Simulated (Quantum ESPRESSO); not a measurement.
# Simulated XPS, UPS and emission spectra of Na3AsBr6

Wanted: projected DOS of Na3AsBr6, weighted into photoemission and X-ray emission spectra, at several levels of theory.

Method: DFT, PBE, plane waves, ultrasoft GBRV pseudopotentials, scalar-relativistic, in the first sound run; inputs show where later runs differ, in Quantum ESPRESSO 7.5.

## (1) Starting point

Symmetry: Fm-3m, No. 225, cubic system. The conventional cell has a = 11.015 Å, b = 11.015 Å, c = 11.015 Å, α = 90.00°, β = 90.00°, γ = 90.00°. Br has 1 As at 2.65 Å and 1 Na at 2.86 Å nearest. As has 6 Br at 2.65 Å nearest. Nearest to Na lie 6 Br at 2.86 Å. Nearest to Na lie 12 Br at 3.90 Å. Farther neighbours and most contacts between anions are not listed.

## (2) The base run: self-consistent run

First the self-consistent run; potential, DOS and bands follow from it in later steps.

File scf.in:

```
&control
  calculation = 'scf'
  prefix = 'pes'
  outdir = './tmp'
  pseudo_dir = './pp'
  tprnfor = .true.
  tstress = .true.
/
&system
  ibrav = 0
  nat = 10
  ntyp = 3
  ecutwfc = 40.0
  ecutrho = 200.0
  occupations = 'smearing'
  nbnd = 61
  smearing = 'fd'
  degauss = 0.00147
/
&electrons
  conv_thr = 6e-08
  mixing_beta = 0.5
  electron_maxstep = 120
/
ATOMIC_SPECIES
Br 79.9040 br_pbe_v1.4.uspp.F.UPF
As 74.9216 as_pbe_v1.uspp.F.UPF
Na 22.9898 na_pbe_v1.5.uspp.F.UPF
CELL_PARAMETERS angstrom
 0.000000000 5.507640000 5.507640000
 5.507640000 0.000000000 5.507640000
 5.507640000 5.507640000 0.000000000
ATOMIC_POSITIONS crystal
Br 0.759626000 0.759626000 0.240374000
Br 0.759626000 0.240374000 0.759626000
Br 0.240374000 0.759626000 0.240374000
Br 0.240374000 0.759626000 0.759626000
Br 0.240374000 0.240374000 0.759626000
Br 0.759626000 0.240374000 0.240374000
As 0.000000000 0.000000000 0.000000000
Na 0.500000000 0.500000000 0.500000000
Na 0.250000000 0.250000000 0.250000000
Na 0.750000000 0.750000000 0.750000000
K_POINTS automatic
4 4 4 0 0 0
```

Started as:

```sh
$ OMP_NUM_THREADS=1 mpirun -n 4 pw.x -nk 4 -in scf.in > scf.out
```

The program printed:

```text
Program PWSCF v.7.5 starts

     This program is part of the open-source Quantum ESPRESSO suite
     for quantum simulation of materials; please cite
         "P. Giannozzi et al., J. Phys.:Condens. Matter 21 395502 (2009);
         "P. Giannozzi et al., J. Phys.:Condens. Matter 29 465901 (2017);
         "P. Giannozzi et al., J. Chem. Phys. 152 154105 (2020);
          URL
     in publications or presentations arising from this work. More details at

     Parallel version (MPI & OpenMP), running on       4 processor cores
     Number of MPI processes:                 4
     Threads/MPI process:                     1

     MPI processes distributed on     1 nodes
     46872 MiB available memory on the printing compute node when the environment starts

     Current dimensions of program PWSCF are:
     Max number of different atomic species (ntypx) = 10
     Max number of k-points (npk) =  40000
     Max angular momentum in pseudopotentials (lmaxx) =  4
     Message from routine setup:
     using ibrav=0 with symmetry is DISCOURAGED, use correct ibrav instead

     K-points division:     npool     =       4
     Subspace diagonalization in iterative solution of the eigenvalue problem:
     a serial algorithm will be used

     G-vector sticks info
     --------------------
     sticks:   dense  smooth     PW     G-vecs:    dense   smooth      PW
     Sum        3001    2395    661               107779    77233   11191

     Using Slab Decomposition

     bravais-lattice index     =            0
     lattice parameter (alat)  =      14.7190  a.u.
     unit-cell volume          =    2254.8790 (a.u.)^3
     number of atoms/cell      =           10
     number of atomic types    =            3
     number of electrons       =        74.00
     number of Kohn-Sham states=           61
     kinetic-energy cutoff     =      40.0000  Ry
     charge density cutoff     =     200.0000  Ry
     scf convergence threshold =      6.0E-08
     mixing beta               =       0.5000
     number of iterations used =            8  plain     mixing
     Exchange-correlation=  SLA  PW   PBX  PBC
                           (   1   4   3   4   0   0   0)

     celldm(1)=  14.719037  celldm(2)=   0.000000  celldm(3)=   0.000000
     celldm(4)=   0.000000  celldm(5)=   0.000000  celldm(6)=   0.000000

     crystal axes: (cart. coord. in units of alat)
               a(1) = (   0.000000   0.707107   0.707107 )
               a(2) = (   0.707107   0.000000   0.707107 )
               a(3) = (   0.707107   0.707107   0.000000 )

     reciprocal axes: (cart. coord. in units 2 pi/alat)
               b(1) = ( -0.707107  0.707107  0.707107 )
               b(2) = (  0.707107 -0.707107  0.707107 )
               b(3) = (  0.707107  0.707107 -0.707107 )

     PseudoPot. # 1 for Br read from file:
     ./pp/br_pbe_v1.4.uspp.F.UPF
     Pseudo is Ultrasoft + core correction, Zval =  7.0
     Generated by new atomic code, or converted to UPF format
     Using radial grid of  879 points,  6 beta functions with:
                l(1) =   0
                l(2) =   0
                l(3) =   1
                l(4) =   1
                l(5) =   2
                l(6) =   2
     Q(r) pseudized with  8 coefficients,  rinner =    1.100   1.100   1.100
                                                       1.100   1.100

     PseudoPot. # 2 for As read from file:
     ./pp/as_pbe_v1.uspp.F.UPF
     Pseudo is Ultrasoft + core correction, Zval =  5.0
     Generated by new atomic code, or converted to UPF format
     Using radial grid of  875 points,  6 beta functions with:
                l(1) =   0
                l(2) =   0
                l(3) =   1
                l(4) =   1
                l(5) =   2
                l(6) =   2
     Q(r) pseudized with  8 coefficients,  rinner =    1.300   1.300   1.300
                                                       1.300   1.300

     PseudoPot. # 3 for Na read from file:
     ./pp/na_pbe_v1.5.uspp.F.UPF
     Pseudo is Ultrasoft, Zval =  9.0
     Generated by new atomic code, or converted to UPF format
     Using radial grid of  819 points,  5 beta functions with:
                l(1) =   0
                l(2) =   0
                l(3) =   1
                l(4) =   1
                l(5) =   2
     Q(r) pseudized with  8 coefficients,  rinner =    1.250   1.250   1.250
                                                       1.250   1.250

     atomic species   valence    mass     pseudopotential
     Br                7.00    79.90400     Br( 1.00)
     As                5.00    74.92160     As( 1.00)
     Na                9.00    22.98980     Na( 1.00)

     48 Sym. Ops., with inversion, found

   Cartesian axes

     site n.     atom                  positions (alat units)
         1        Br     tau(   1) = (   0.7071068   0.7071068   1.0742734  )
         2        Br     tau(   2) = (   0.7071068   1.0742734   0.7071068  )
         3        Br     tau(   3) = (   0.7071068   0.3399402   0.7071068  )
         4        Br     tau(   4) = (   1.0742734   0.7071068   0.7071068  )
         5        Br     tau(   5) = (   0.7071068   0.7071068   0.3399402  )
         6        Br     tau(   6) = (   0.3399402   0.7071068   0.7071068  )
         7        As     tau(   7) = (   0.0000000   0.0000000   0.0000000  )
         8        Na     tau(   8) = (   0.7071068   0.7071068   0.7071068  )
         9        Na     tau(   9) = (   0.3535534   0.3535534   0.3535534  )
        10        Na     tau(  10) = (   1.0606602   1.0606602   1.0606602  )

     number of k points=     8  Fermi-Dirac smearing, width (Ry)=  0.0015
                       cart. coord. in units 2pi/alat
        k(    1) = (   0.0000000   0.0000000   0.0000000), wk =   0.0312500
        k(    2) = (   0.1767767   0.1767767  -0.1767767), wk =   0.2500000
        k(    3) = (  -0.3535534  -0.3535534   0.3535534), wk =   0.1250000
        k(    4) = (   0.3535534   0.0000000   0.0000000), wk =   0.1875000
        k(    5) = (  -0.1767767  -0.5303301   0.5303301), wk =   0.7500000
        k(    6) = (   0.0000000  -0.3535534   0.3535534), wk =   0.3750000
        k(    7) = (  -0.7071068   0.0000000   0.0000000), wk =   0.0937500
        k(    8) = (  -0.7071068   0.3535534   0.0000000), wk =   0.1875000

     Dense  grid:   107779 G-vectors     FFT dimensions: (  72,  72,  72)

     Smooth grid:    77233 G-vectors     FFT dimensions: (  60,  60,  60)

     Estimated max dynamical RAM per process >     215.24 MB

     Estimated total dynamical RAM >     782.03 MB

     Initial potential from superposition of free atoms

     starting charge      73.9808, renormalised to      74.0000
     Starting wfcs are   43 randomized atomic wfcs +   18 random wfcs

     total cpu time spent up to now is        2.0 secs

     per-process dynamical memory:   113.3 Mb

     Self-consistent Calculation

     iteration #  1     ecut=    40.00 Ry     beta= 0.50
     Davidson diagonalization with overlap
     ethr =  1.00E-02,  avg # of iterations =  8.2

     Threshold (ethr) on eigenvalues was too large:
     Diagonalizing with lowered threshold

     Davidson diagonalization with overlap
     ethr =  5.11E-04,  avg # of iterations =  2.8

     total cpu time spent up to now is        4.6 secs

     total energy              =    -607.99627418 Ry
     estimated scf accuracy    <       0.37315202 Ry

     iteration #  2     ecut=    40.00 Ry     beta= 0.50
     Davidson diagonalization with overlap
     ethr =  5.04E-04,  avg # of iterations =  2.0

     total cpu time spent up to now is        5.8 secs

     total energy              =    -608.06004520 Ry
     estimated scf accuracy    <       0.16624367 Ry

     iteration #  3     ecut=    40.00 Ry     beta= 0.50
     Davidson diagonalization with overlap
     ethr =  2.25E-04,  avg # of iterations =  3.5

     total cpu time spent up to now is        7.1 secs

     total energy              =    -608.09709392 Ry
     estimated scf accuracy    <       0.01742467 Ry

     iteration #  4     ecut=    40.00 Ry     beta= 0.50
     Davidson diagonalization with overlap
     ethr =  2.35E-05,  avg # of iterations =  7.8

     total cpu time spent up to now is        8.5 secs

     total energy              =    -608.09931369 Ry
     estimated scf accuracy    <       0.00131923 Ry

     iteration #  5     ecut=    40.00 Ry     beta= 0.50
     Davidson diagonalization with overlap
     ethr =  1.78E-06,  avg # of iterations =  7.5

     total cpu time spent up to now is       10.1 secs

     total energy              =    -608.09942184 Ry
     estimated scf accuracy    <       0.00004600 Ry

     iteration #  6     ecut=    40.00 Ry     beta= 0.50
     Davidson diagonalization with overlap
     ethr =  6.22E-08,  avg # of iterations =  2.1

     total cpu time spent up to now is       11.2 secs

     total energy              =    -608.09943501 Ry
     estimated scf accuracy    <       0.00000232 Ry

     iteration #  7     ecut=    40.00 Ry     beta= 0.50
     Davidson diagonalization with overlap
     ethr =  3.14E-09,  avg # of iterations =  4.0

     total cpu time spent up to now is       12.6 secs

     total energy              =    -608.09943632 Ry
     estimated scf accuracy    <       0.00000057 Ry

     iteration #  8     ecut=    40.00 Ry     beta= 0.50
     Davidson diagonalization with overlap
     ethr =  7.64E-10,  avg # of iterations =  2.0

     total cpu time spent up to now is       13.8 secs

     End of self-consistent calculation

          k = 0.0000 0.0000 0.0000 (  9577 PWs)   bands (ev):

   -50.7774 -50.7774 -49.2865 -22.6752 -22.6752 -22.6752 -22.6751 -22.6751
   -22.6751 -21.2156 -21.2156 -21.2156 -12.9952 -12.1737 -12.1737 -12.1737
   -11.9425 -11.9425  -8.4745  -2.5957  -2.5957  -2.5957  -1.0333  -1.0333
    -1.0333  -0.0783  -0.0184  -0.0184   0.3075   0.3075   0.3075   0.3630
     0.3630   0.3630   0.9751   0.9751   0.9751   4.1636   4.1849   4.1849
     4.1849   4.9375   8.1125   8.1125   8.1809   8.1809   8.1809   9.1110
     9.2602   9.2602   9.2602   9.4259   9.4259   9.4259  10.0478  10.0478
    10.0478  11.7066  11.7067  11.7067  12.4101

          k = 0.1768 0.1768-0.1768 (  9645 PWs)   bands (ev):

   -50.7774 -50.7774 -49.2865 -22.6752 -22.6751 -22.6751 -22.6751 -22.6751
   -22.6751 -21.2156 -21.2156 -21.2156 -12.9586 -12.2317 -12.1563 -12.1563
   -11.9627 -11.9627  -8.4234  -2.7307  -2.4693  -2.4693  -0.9767  -0.9063
    -0.9063  -0.2475  -0.2475  -0.2338   0.1074   0.1074   0.3875   0.4273
     0.4273   0.5886   0.8190   0.8190   0.8742   3.8797   4.5218   4.5218
     4.6266   5.2427   7.7118   8.1832   8.1832   8.2798   8.4036   8.4036
     8.9804   8.9804   9.3697   9.6106   9.8294   9.8294  10.3243  10.3387
    10.3387  11.1151  11.1151  11.9741  12.1831

          k =-0.3536-0.3536 0.3536 (  9684 PWs)   bands (ev):

   -50.7774 -50.7774 -49.2865 -22.6751 -22.6751 -22.6751 -22.6751 -22.6751
   -22.6751 -21.2156 -21.2156 -21.2156 -12.9160 -12.2953 -12.1342 -12.1342
[...]
10.8174  11.2977  11.2977  11.6332  11.9008

          k = 0.3536 0.0000 0.0000 (  9613 PWs)   bands (ev):

[...]
10.4988  11.2194  11.2195  11.4383  11.6924

          k =-0.1768-0.5303 0.5303 (  9646 PWs)   bands (ev):

[...]
10.8458  11.0192  11.1844  11.4006  11.7156

          k = 0.0000-0.3536 0.3536 (  9645 PWs)   bands (ev):

[...]
10.6994  10.9054  10.9179  11.8788  12.0127

          k =-0.7071 0.0000 0.0000 (  9640 PWs)   bands (ev):

[...]
8.6268   8.7224   9.7955  10.4072  10.5404  10.5404  10.5616  10.6060
    10.6060  10.7094  11.3878  11.4760  11.4761

          k =-0.7071 0.3536 0.0000 (  9620 PWs)   bands (ev):

   -50.7774 -50.7774 -49.2865 -22.6752 -22.6752 -22.6751 -22.6751 -22.6751
   -22.6751 -21.2156 -21.2156 -21.2156 -12.8959 -12.2239 -12.1823 -12.1823
   -12.0167 -11.9704  -8.3443  -2.5435  -2.4200  -2.4200  -0.8805  -0.8805
    -0.7965  -0.4970  -0.3034  -0.1346  -0.1346   0.1765   0.1765   0.2030
     0.2226   0.2257   0.6840   0.6840   1.0854   4.4105   4.6022   4.6022
     5.9129   5.9129   7.0143   7.1300   8.1236   8.1517   8.1517   8.3105
     9.0276   9.2524   9.2524   9.9313  10.1483  10.1483  10.5123  10.7914
    10.9122  10.9122  10.9878  11.4195  11.8217

     the Fermi energy is     2.6745 ev

!    total energy              =    -608.09943652 Ry
     estimated scf accuracy    <       0.00000002 Ry
     smearing contrib. (-TS)   =       0.00000000 Ry
     internal energy E=F+TS    =    -608.09943652 Ry

     The total energy is F=E-TS. E is the sum of the following terms:
     one-electron contribution =    -289.14567079 Ry
     hartree contribution      =     165.95513979 Ry
     xc contribution           =    -231.37621972 Ry
     ewald contribution        =    -253.53268579 Ry

     convergence has been achieved in   8 iterations

     Forces acting on atoms (cartesian axes, Ry/au):

     atom    1 type  1   force =    -0.00000000    0.00000000   -0.00029721
     atom    2 type  1   force =    -0.00000000   -0.00029721    0.00000000
     atom    3 type  1   force =    -0.00000000    0.00029721    0.00000000
     atom    4 type  1   force =    -0.00029721    0.00000000   -0.00000000
     atom    5 type  1   force =    -0.00000000    0.00000000    0.00029721
     atom    6 type  1   force =     0.00029721    0.00000000   -0.00000000
     atom    7 type  2   force =    -0.00000000   -0.00000000   -0.00000000
     atom    8 type  3   force =     0.00000000   -0.00000000   -0.00000000
     atom    9 type  3   force =    -0.00000000   -0.00000000    0.00000000
     atom   10 type  3   force =     0.00000000    0.00000000   -0.00000000

     Total force =     0.000728     Total SCF correction =     0.000044

     Computing stress (Cartesian axis) and pressure

          total   stress  (Ry/bohr**3)                   (kbar)     P=       -0.46
  -0.00000310  -0.00000000  -0.00000000           -0.46       -0.00       -0.00
  -0.00000000  -0.00000310  -0.00000000           -0.00       -0.46       -0.00
  -0.00000000  -0.00000000  -0.00000310           -0.00       -0.00       -0.46

     XML data file, charge density, pseudopotentials, collected wavefunctions

     Called by init_run:

     Called by electrons:

     Called by c_bands:

     Called by *egterg:

     Called by h_psi:
                                        0.00s GPU  (     107 calls)

     General routines

     Parallel routines

=------------------------------------------------------------------------------=
   JOB DONE.
=------------------------------------------------------------------------------=
```

Elapsed: 17 s, on 4 MPI ranks of AMD EPYC 9B45 (Zen 5), shared host.

This step gave:

```
free energy       : -8273.6143 eV
Fermi energy      : 2.675 eV
pressure          : -0.046 GPa
gap on the k-mesh : 2.479 eV
```

At this level the gap is 2.48 eV on the k-mesh of the self-consistent run, which can miss the band edges.

(Continued in part 2 of 11.)

[Logs are printed without paths, hosts, clocks, repeated set-up lines and the standing remarks that a program may print on its own settings, such as how far it seeks lower states.]

[Hosts, paths, dates, database ids (printed as entryN), source tags and the programs' standing remarks are cut or masked in the printed files.]

[Maps of the electrostatic potential energy from the unnamed code leave out the sawtooth potential of an applied field or a dipole correction, so their vacuum need not be flat; work functions include it.]

[Peak lists hold at most the 14 tallest peaks of each spectrum; further lines can be left out.]
